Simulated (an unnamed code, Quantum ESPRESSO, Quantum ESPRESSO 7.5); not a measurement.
## honeycomb AlP, layer by layer

Aim: screening, gap and ionisation potential of honeycomb AlP against the number of layers.

Main program and level: Quantum ESPRESSO 7.5; plane-wave DFT, PBE, GBRV ultrasoft pseudopotentials (geometry by the unnamed code with PAW datasets; geometry under PBE and PBE-D3(BJ)).

### 1. The structure

The cell holds 2 atoms: 1 P and 1 Al. Cell: a = 3.940 Å, b = 3.940 Å, c = 17.300 Å, α = 90.0°, β = 90.0°, γ = 120.0°. It derives from AlP. Vacuum lies along c.

This sheet is a model structure: its symmetry is held, and its stability is not tested here.

### 2. Relaxation with the unnamed code, 1 layer

The geometry comes first, from a plane-wave PAW code, so that the later runs on this slab share one structure.

input.yaml

```yaml
crystal:
  lattice:
    - [3.94, 0.0, 0.0]
    - [-1.97, 3.4121400909, 0.0]
    - [0.0, 0.0, 17.3]
  atoms:
    - { symbol: P, position: [0.6666666667, 0.3333333333, 0.4913294798] }
    - { symbol: Al, position: [0.3333333333, 0.6666666667, 0.5086705202] }
kpoints:
  mp_grid: { grid: [6, 6, 1] }
hamiltonian:
  xc: pbe
scf:
  occupations: { method: fermi_dirac, width: 0.05 }
  convergence: { dr2_threshold: 1.0e-08 }
efield:
  axis: 3
  dipole_correction: true
  ramp_position: 0.97
  ramp_width: 0.04
relax:
  f_tol: 0.01
  cell: { fix: [c, alpha, beta] }
output:
  write_potential: true
  write_density: true
  volumetric_format: npy
```

Command:

```bash
$ dft run input.yaml --threads 2 --pin off --max-ram 4096MiB --backend cpu --events-out ev --progress --plain --runs-dir out
```

Numbers of over 12 decimals in the logs are rounded to 6 here.

The program printed:

```text
Warning: relax.cell: scf.convergence.dr2_threshold = 1e-8 eV is looser than the 2e-10 eV advised for a relaxation that steers and ends on the stress (1e-10 eV for each atom of the cell: 2). What an SCF threshold leaves in a stress goes as its square root, and in the free energy as the threshold itself, and one threshold admits the most on a small cell: [figures from the program's tests cut] Set scf.convergence.dr2_threshold to 2e-10 eV or tighter. The threshold is an SCF's pass mark: one that does not reach it within its budget of iterations ends unconverged, or closes short of it on a stop that the run arms, and scf.convergence.dr2_threshold's page says what that costs each kind of run
Engine: dft, aarch64-unknown-linux-gnu
Pseudopotentials: kind: paw
Pseudopotential: P, paw, valence charge 5, recommended cutoff 420 eV (normal), P.paw
Pseudopotential: Al, paw, valence charge 3, recommended cutoff 420 eV (normal), Al.paw
Functional definition: PBE
  parameter kappa = 0.804
  parameter beta = 0.066725
  exchange = pbe_x(kappa = kappa, mu = beta*pi^2/3)
  correlation = pbe_c(beta = beta)
Crystal: 2 atoms, lattice volume = 232.578 Å³
Basis set: ecut = 420 eV, 4593 PW (Γ), exchange–correlation on 54×54×240 points (8 copies of the dense FFT grid, shifted against one another)
Bands: 8, of which v1, the nominal top of the filled ones, is band 4 counted from 1 (3 counted from 0)
Symmetry: 6 space group operations
Space group: P3m1 (ITA 156), of the structure as read, at distance tolerance 6.1e-5 Å
k-points: 7 of 36 (time reversal used)
Non-local potential: P, projectors of the file, l = 0: 2, l = 1: 2, l = 2: 2
Non-local potential: Al, projectors of the file, l = 0: 2, l = 1: 2, l = 2: 1
PAW form: soft (Blöchl's): semilocal exchange-correlation on the pseudo side does not see the compensation charge
PAW one-centre angular grid: P, 110 points (default); XC on 64 Gauss nodes
PAW one-centre angular grid: Al, 110 points (default); XC on 64 Gauss nodes
Initial density: superposition of atomic densities (neutral atoms: chi_scale 0, normalization atom), corrected by the library's trained network
Initial wavefunctions: pseudopotential atomic-orbital guess
Functional: x = pbe(κ = 0.804, μ = 0.219515), c = pbe(β = 0.066725)
SCF iter   1: F=—  HF=-1293.377847 eV  |F-HF|=—  |Δ(HF+E_count)|=         —  Δρ=1.69e-3  dr2=1.38e-2  ethr=1.77e-3  p=0.062 e·Å  D=4.85e-2 V/Å  ΔV_dip=-0.84 eV  dr2_dipole=2.73e-4  V_vac-E_F(+/−)=3.61/4.45 eV  ⟨swp⟩=9.0  Hψ=598  notcnv=0
efield: sawtooth ramp at fractional position 0.9700 (set: `efield.ramp_position`, or a place that a band, a saddle search or an elastic batch's reference lends), width 0.0400; the density the first Hamiltonian is built on has a dipole p = 0.062 e·Å; the dipole correction subtracts the counter field D = 4.85e-2 V/Å, which shifts the + side's vacuum level by -0.84 eV against the − side's; the planar-averaged density in the ramp window peaks in size at 2.5e-5 e/Å³
preconditioner: auto → none  [insulator: Δε(μ)=2.239 eV  Ē_g=8.706 eV  σ=0.050 eV  W_gap=1.00  n_scr=8 (ndim 8)  ℏωp=6.9 eV  f_vac=0.693  D(μ)=0.00/eV (n_scr^D=0)  ε∞_Penn≈1.6]
SCF iter   2: F=—  HF=-1293.377650 eV  |F-HF|=—  |Δ(HF+E_count)|=   1.97e-4  Δρ=7.94e-4  dr2=5.13e-3  ethr=1.73e-4  p=0.049 e·Å  D=3.82e-2 V/Å  ΔV_dip=-0.66 eV  dr2_dipole=6.78e-4  V_vac-E_F(+/−)=3.83/4.49 eV  ⟨swp⟩=3.1  Hψ=168  notcnv=0
SCF iter   3: F=—  HF=-1293.377140 eV  |F-HF|=—  |Δ(HF+E_count)|=   5.10e-4  Δρ=3.74e-4  dr2=1.19e-3  ethr=6.41e-5  p=0.063 e·Å  D=4.91e-2 V/Å  ΔV_dip=-0.85 eV  dr2_dipole=2.02e-4  V_vac-E_F(+/−)=3.74/4.59 eV  ⟨swp⟩=2.0  Hψ=95  notcnv=0
SCF iter   4: F=—  HF=-1293.377145 eV  |F-HF|=—  |Δ(HF+E_count)|=   5.61e-6  Δρ=1.85e-4  dr2=1.14e-4  ethr=1.49e-5  p=0.058 e·Å  D=4.49e-2 V/Å  ΔV_dip=-0.78 eV  dr2_dipole=7.57e-7  V_vac-E_F(+/−)=3.79/4.57 eV  ⟨swp⟩=2.0  Hψ=90  notcnv=0
SCF iter   5: F=—  HF=-1293.377258 eV  |F-HF|=—  |Δ(HF+E_count)|=   1.12e-4  Δρ=5.66e-5  dr2=9.20e-6  ethr=1.43e-6  p=0.057 e·Å  D=4.45e-2 V/Å  ΔV_dip=-0.77 eV  dr2_dipole=4.79e-8  V_vac-E_F(+/−)=3.81/4.58 eV  ⟨swp⟩=2.6  Hψ=98  notcnv=0
SCF iter   6: F=—  HF=-1293.377300 eV  |F-HF|=—  |Δ(HF+E_count)|=   4.25e-5  Δρ=1.01e-5  dr2=2.13e-7  ethr=1.15e-7  p=0.057 e·Å  D=4.44e-2 V/Å  ΔV_dip=-0.77 eV  dr2_dipole=4.57e-10  V_vac-E_F(+/−)=3.82/4.59 eV  ⟨swp⟩=2.9  Hψ=94  notcnv=0
SCF iter   7: F=-1293.377302 eV  HF=-1293.377302 eV  |F-HF|=1.57e-8  |Δ(HF+E_count)|=   1.56e-6  Δρ=9.65e-7  dr2=2.12e-9  ethr=1.25e-10  p=0.057 e·Å  D=4.44e-2 V/Å  ΔV_dip=-0.77 eV  dr2_dipole=2.47e-11  V_vac-E_F(+/−)=3.82/4.59 eV  ⟨swp⟩=8.1  Hψ=360  notcnv=0
SCF 1 converged in 7 iterations: F = -1293.377302 eV  dr2 = 2.12e-9
  greatest PAW one-centre occupation: 0.781 electrons in one spin orbital (limit 2), on the P atom at site 0 (counted from 0), in its partial waves of l = 0
relax step   1: F+E_penalty+E_count = -1293.37730191 eV  Δ(F+E_penalty+E_count) = +0.000e0 eV  max|allowed force component| = 1.400e-1 eV/Å  Δτ_max = 0.0000 Å  P = -0.196 GPa  Ω = 232.578 Å³  fix = [c, alpha, beta]  reactions: c -0.029 GPa  (7 SCF iters, accepted)
Crystal: 2 atoms, lattice volume = 231.750 Å³
Basis set: ecut = 420 eV, 4569 PW (Γ), exchange–correlation on 54×54×240 points (8 copies of the dense FFT grid, shifted against one another)
Initial density: handed on by an earlier stage of this run
Initial wavefunctions: those handed on with the density
iter 1 solved again at ethr=6.59e-6 eV; its pass at ethr=3.10e-3 eV (dr2=5.27e-4 eV) is discarded
SCF iter   1: F=—  HF=-1293.381978 eV  |F-HF|=—  |Δ(HF+E_count)|=         —  Δρ=2.87e-4  dr2=5.43e-4  ethr=6.59e-6  p=0.057 e·Å  D=4.44e-2 V/Å  ΔV_dip=-0.77 eV  dr2_dipole=8.57e-5  V_vac-E_F(+/−)=3.82/4.59 eV  ⟨swp⟩=2.9  Hψ=585  notcnv=0
efield: sawtooth ramp at fractional position 0.9700 (set: `efield.ramp_position`, or a place that a band, a saddle search or an elastic batch's reference lends), width 0.0400; the density the first Hamiltonian is built on has a dipole p = 0.057 e·Å; the dipole correction subtracts the counter field D = 4.44e-2 V/Å, which shifts the + side's vacuum level by -0.77 eV against the − side's; the planar-averaged density in the ramp window peaks in size at 5.6e-8 e/Å³
preconditioner: auto → none  [insulator: Δε(μ)=2.319 eV  Ē_g=8.760 eV  σ=0.050 eV  W_gap=1.00  n_scr=8 (ndim 8)  ℏωp=6.9 eV  f_vac=0.690  D(μ)=0.00/eV (n_scr^D=0)  ε∞_Penn≈1.6]
[...]
SCF iter   3: F=—  HF=-1293.388920 eV  |F-HF|=—  |Δ(HF+E_count)|=   1.76e-3  Δρ=3.07e-4  dr2=2.25e-4  ethr=8.95e-5  p=0.035 e·Å  D=2.70e-2 V/Å  ΔV_dip=-0.47 eV  dr2_dipole=2.04e-5  V_vac-E_F(+/−)=3.95/4.42 eV  ⟨swp⟩=2.0  Hψ=94  notcnv=0
SCF iter   4: F=—  HF=-1293.388992 eV  |F-HF|=—  |Δ(HF+E_count)|=   7.15e-5  Δρ=8.38e-5  dr2=1.43e-5  ethr=2.81e-6  p=0.032 e·Å  D=2.46e-2 V/Å  ΔV_dip=-0.43 eV  dr2_dipole=5.61e-9  V_vac-E_F(+/−)=3.99/4.41 eV  ⟨swp⟩=2.4  Hψ=92  notcnv=0
SCF iter   5: F=—  HF=-1293.389025 eV  |F-HF|=—  |Δ(HF+E_count)|=   3.32e-5  Δρ=1.89e-5  dr2=7.41e-7  ethr=1.79e-7  p=0.031 e·Å  D=2.43e-2 V/Å  ΔV_dip=-0.42 eV  dr2_dipole=1.72e-11  V_vac-E_F(+/−)=3.99/4.41 eV  ⟨swp⟩=2.4  Hψ=83  notcnv=0
SCF iter   6: F=—  HF=-1293.389030 eV  |F-HF|=—  |Δ(HF+E_count)|=   4.66e-6  Δρ=2.32e-6  dr2=1.38e-8  ethr=9.26e-9  p=0.031 e·Å  D=2.43e-2 V/Å  ΔV_dip=-0.42 eV  dr2_dipole=5.13e-11  V_vac-E_F(+/−)=3.99/4.41 eV  ⟨swp⟩=2.1  Hψ=79  notcnv=0
SCF iter   7: F=-1293.389030 eV  HF=-1293.389030 eV  |F-HF|=3.60e-10  |Δ(HF+E_count)|=   4.28e-9  Δρ=4.43e-7  dr2=3.65e-10  ethr=1.25e-10  p=0.031 e·Å  D=2.43e-2 V/Å  ΔV_dip=-0.42 eV  dr2_dipole=6.41e-13  V_vac-E_F(+/−)=3.99/4.41 eV  ⟨swp⟩=9.9  Hψ=320  notcnv=0
SCF 3 converged in 7 iterations: F = -1293.389030 eV  dr2 = 3.65e-10
  greatest PAW one-centre occupation: 0.778 electrons in one spin orbital (limit 2), on the P atom at site 0 (counted from 0), in its partial waves of l = 0
relax step   3: F+E_penalty+E_count = -1293.38902956 eV  Δ(F+E_penalty+E_count) = -7.162e-3 eV  max|allowed force component| = 3.761e-2 eV/Å  Δτ_max = 0.0556 Å  P = -0.026 GPa  Ω = 232.189 Å³  energy of the carried Pulay correction = +1.326e-5 eV  fix = [c, alpha, beta]  reactions: c -0.004 GPa  (7 SCF iters, accepted)
[...]
relax step   4: F+E_penalty+E_count = -1293.39136142 eV  Δ(F+E_penalty+E_count) = -2.332e-3 eV  max|allowed force component| = 6.921e-3 eV/Å  Δτ_max = 0.0591 Å  P = -0.004 GPa  Ω = 232.530 Å³  energy of the carried Pulay correction = +1.645e-6 eV  fix = [c, alpha, beta]  reactions: c +0.000 GPa  (7 SCF iters, accepted)
[...]
relax step   5: F+E_penalty+E_count = -1293.39147927 eV  Δ(F+E_penalty+E_count) = -1.179e-4 eV  max|allowed force component| = 2.482e-3 eV/Å  Δτ_max = 0.0134 Å  P = -0.008 GPa  Ω = 232.611 Å³  energy of the carried Pulay correction = -1.121e-6 eV  fix = [c, alpha, beta]  reactions: c +0.000 GPa  (6 SCF iters, accepted)
Initial wavefunctions: pseudopotential atomic-orbital guess (no wavefunctions were taken with the density)
iter 1 solved again at ethr=8.84e-7 eV; its pass at ethr=3.10e-3 eV (dr2=7.07e-5 eV) is discarded
SCF iter   1: F=—  HF=-1293.391445 eV  |F-HF|=—  |Δ(HF+E_count)|=         —  Δρ=1.51e-6  dr2=3.72e-9  ethr=8.84e-7  p=0.003 e·Å  D=2.33e-3 V/Å  ΔV_dip=-0.04 eV  dr2_dipole=6.66e-13  V_vac-E_F(+/−)=4.19/4.23 eV  ⟨swp⟩=4.0  Hψ=778  notcnv=0
efield: sawtooth ramp at fractional position 0.9700 (set: `efield.ramp_position`, or a place that a band, a saddle search or an elastic batch's reference lends), width 0.0400; the density the first Hamiltonian is built on has a dipole p = 0.003 e·Å; the dipole correction subtracts the counter field D = 2.33e-3 V/Å, which shifts the + side's vacuum level by -0.04 eV against the − side's; the planar-averaged density in the ramp window peaks in size at 4.9e-8 e/Å³
eigensolver tolerance schedule: the retry pair's looser diagonalisation over-reported the residual by 19026.65 of it (diagonalisation noise at an unbounded share of the residual, at the tolerance the schedule requests for it); recorded, not acted on — ethr = c·dr2/N_el stays at c = 1.0e-1
preconditioner: auto → none  [insulator: Δε(μ)=2.313 eV  Ē_g=8.838 eV  σ=0.050 eV  W_gap=1.00  n_scr=8 (ndim 8)  ℏωp=6.9 eV  f_vac=0.693  D(μ)=0.00/eV (n_scr^D=0)  ε∞_Penn≈1.6]
SCF iter   2: F=—  HF=-1293.391482 eV  |F-HF|=—  |Δ(HF+E_count)|=   3.71e-5  Δρ=9.43e-7  dr2=2.04e-9  ethr=4.65e-11  p=0.003 e·Å  D=2.33e-3 V/Å  ΔV_dip=-0.04 eV  dr2_dipole=1.16e-12  V_vac-E_F(+/−)=4.19/4.23 eV  ⟨swp⟩=15.0  Hψ=529  notcnv=0
SCF iter   3: F=-1293.391482 eV  HF=-1293.391482 eV  |F-HF|=9.87e-11  |Δ(HF+E_count)|=  3.45e-10  Δρ=5.61e-7  dr2=5.69e-10  ethr=2.56e-11  p=0.003 e·Å  D=2.33e-3 V/Å  ΔV_dip=-0.04 eV  dr2_dipole=5.83e-14  V_vac-E_F(+/−)=4.19/4.23 eV  ⟨swp⟩=7.0  Hψ=290  notcnv=0
SCF 6 converged in 3 iterations: F = -1293.391482 eV  dr2 = 5.69e-10
relax step   6: F+E_penalty+E_count = -1293.39148192 eV  Δ(F+E_penalty+E_count) = -2.650e-6 eV  max|allowed force component| = 2.484e-3 eV/Å  Δτ_max = 0.0000 Å  P = -0.008 GPa  Ω = 232.611 Å³  fix = [c, alpha, beta]  reactions: c -0.000 GPa  stress off target by 1.21e-2 GPa on what of the cell is left free  SCF on the basis re-selected at this cell (its energy is not comparable with the rows above)  (3 SCF iters)
basis re-selected at this cell: Δ(F+E_penalty+E_count) = -2.650e-6 eV, ΔP = +0.000 GPa vs the last step (what re-selecting the basis moved, of the pressure what is left beyond the Pulay correction that the steps carried, after the strain that the cell walked since its last selection, with what the two solves' SCF thresholds leave and, on support functions, any second-order correction that the steps lacked; it is no m [...]
SCF converged after 3 iterations
Free energy (F): -1293.391482 eV
Harris-Foulkes:  -1293.391482 eV  (|F-HF|=9.87e-11)
Internal energy: -1293.391482 eV  (E = F + TS)
E sigma→0 (E₀):  -1293.391482 eV
Fermi energy:    -2.363820 eV
Dipole field:    D = 0.002334 V/Å  (p = 0.003001 e·Å, saw-weighted, corrected)
Work function:   Φ+ = 4.1867 eV   Φ− = 4.2271 eV
Levels:          The Fermi level and band energies are counted from a zero that moves with the ramp; work functions are not
--- Per-component energies (eV) ---
  E_band       = -61.508615
  E_kinetic    = 91.467689
  E_local      = -1036.055800  (includes V_loc(G=0)·N_el)
  E_nonlocal   = 44.732867
  E_hartree    = 468.810856
  E_xc         = -100.010869
  E_vxc        = -87.921559  (∫ρ·V_xc dr)
  E_paw        = -1036.882275  (= ΣΔE_a)
  E_vpaw       = -11.350245  (= ΣTr[D̂ρ^β])
  E_aug_tail   = 0.000001  (compensation charges beyond the density's cutoff)
  E_efield     = 0.000004  (sawtooth field / dipole correction)
  E_vefield    = -0.003188  (∫n·V_field dr)
  E_ewald      = 274.546046
  E_smearing   = -0.000000  (= −TS)
  E_closure    = 0.000000  (closes the sum)
  Σ components = -1293.391482   (vs F -1293.391482, Δ=0.00e0)
--- Forces (eV/Å), atoms counted from 1 ---
  atom   1  P      0.00000000    -0.00000000     0.00248605
  atom   2  Al     0.00000000     0.00000000    -0.00248270
  max |Σ_I F_I| component: 3.35e-6 eV/Å
--- Stress (GPa, compression-positive) ---
       -0.012071       0.000000      -0.000000
        0.000000      -0.012071       0.000000
       -0.000000       0.000000      -0.000016
  P = ⅓ Tr σ = -0.0081 GPa (-0.081 kbar)
--- Band table (eV; the first three rows and the last of 7) ---
  k-point 0: bands = ["-14.0875", "-5.3900", "-4.4593", "-4.4593", "-1.1938", "0.8995", "1.0366", "1.0366"]
  k-point 1: bands = ["-13.8456", "-5.8951", "-5.1208", "-4.7695", "-0.4222", "0.8481", "1.6373", "1.6908"]
  k-point 2: bands = ["-13.2303", "-7.8492", "-5.2534", "-4.3968", "-0.8877", "0.1477", "1.8675", "3.1348"]
  k-point 6: bands = ["-12.5791", "-8.5614", "-6.9877", "-3.5066", "-0.8551", "1.8938", "2.3512", "2.8060"]
--- Relaxed structure (5 steps of the walk, 5 accepted, 1 SCFs on fresh bases) ---
  F+E_penalty+E_count = -1293.39148192 eV   max|allowed force component| = 2.484e-3 eV/Å   (the final SCF, on the basis selected at the relaxed cell)
  cell:  # Å, volume = 232.6112 Å³
    - [3.940279, 0, 0]
    - [-1.970139, 3.412382, 0]
    - [0, 0, 17.3]
  atoms:
    - { symbol: P, position: [0.666667, 0.333333, 0.499559] }
    - { symbol: Al, position: [0.333333, 0.666667, 0.500441] }
```

Wall time 8.2 s (2 threads of Arm Neoverse N1, shared host); peak memory 0.37 GiB; 15 s of CPU time.

Step by step:

| step | energy less that of the first step (eV) | largest force component (eV/Å) | pressure (GPa) | volume (Å³) |
| --- | --- | --- | --- | --- |
| 1 | 0.0000 | 0.1400 | -0.20 | 232.58 |
| 2 | -0.0046 | 0.1036 | -0.09 | 231.75 |
| 3 | -0.0117 | 0.0376 | -0.03 | 232.19 |
| 4 | -0.0141 | 0.0069 | 0.00 | 232.53 |
| 5 | -0.0142 | 0.0025 | -0.01 | 232.61 |
| 6* | -0.0142 | 0.0025 | -0.01 | 232.61 |

Relaxation steps marked * repeat the geometry before them on a plane-wave basis chosen anew for their cell, so energy and pressure can jump there.

| cell as run | before | after | change |
| --- | --- | --- | --- |
| a (Å) | 3.940 | 3.940 | +0.0 % |
| b (Å) | 3.940 | 3.940 | +0.0 % |

The atoms that moved most (Å, along periodic axes as changes of fractional coordinates times the final cell, across vacuum about the mean position):

| atom | dx | dy | dz | length |
| --- | --- | --- | --- | --- |
| P1 | 0.000 | 0.000 | 0.142 | 0.142 |
| Al2 | 0.000 | 0.000 | -0.142 | 0.142 |

Final coordinates:

```cif
data_structure
_symmetry_space_group_name_H-M 'P 1'
_symmetry_Int_Tables_number 1
_cell_length_a 3.9403
_cell_length_b 3.9403
_cell_length_c 17.3000
_cell_angle_alpha 90.000
_cell_angle_beta 90.000
_cell_angle_gamma 120.000
_cell_volume 232.61
loop_
_atom_site_label
_atom_site_type_symbol
_atom_site_fract_x
_atom_site_fract_y
_atom_site_fract_z
_atom_site_occupancy
P1 P 0.66667 0.33333 0.49956 1
Al2 Al 0.33333 0.66667 0.50044 1
```

Numbers from this step:

* free energy: -1293.3915 eV
* Fermi energy: -2.364 eV
* gap by band count: 2.313 eV
* symmetry operations: 6
* dipole along the normal: 0.003001 e·Å
* vacuum level at the upper face over a Fermi level inside the gap: 4.187 eV
* vacuum level at the lower face over a Fermi level inside the gap: 4.227 eV

(Continued in part 2 of 8.)

[Logs are printed without paths, hosts, clocks, repeated set-up lines and the standing remarks that a program may print on its own settings, such as how far it seeks lower states.]

[Hosts, paths, dates, database ids (printed as entryN), source tags and the programs' standing remarks are cut or masked in the printed files.]

[Maps of the electrostatic potential energy from the unnamed code leave out the sawtooth potential of an applied field or a dipole correction, so their vacuum need not be flat; planar profiles and work functions include it.]
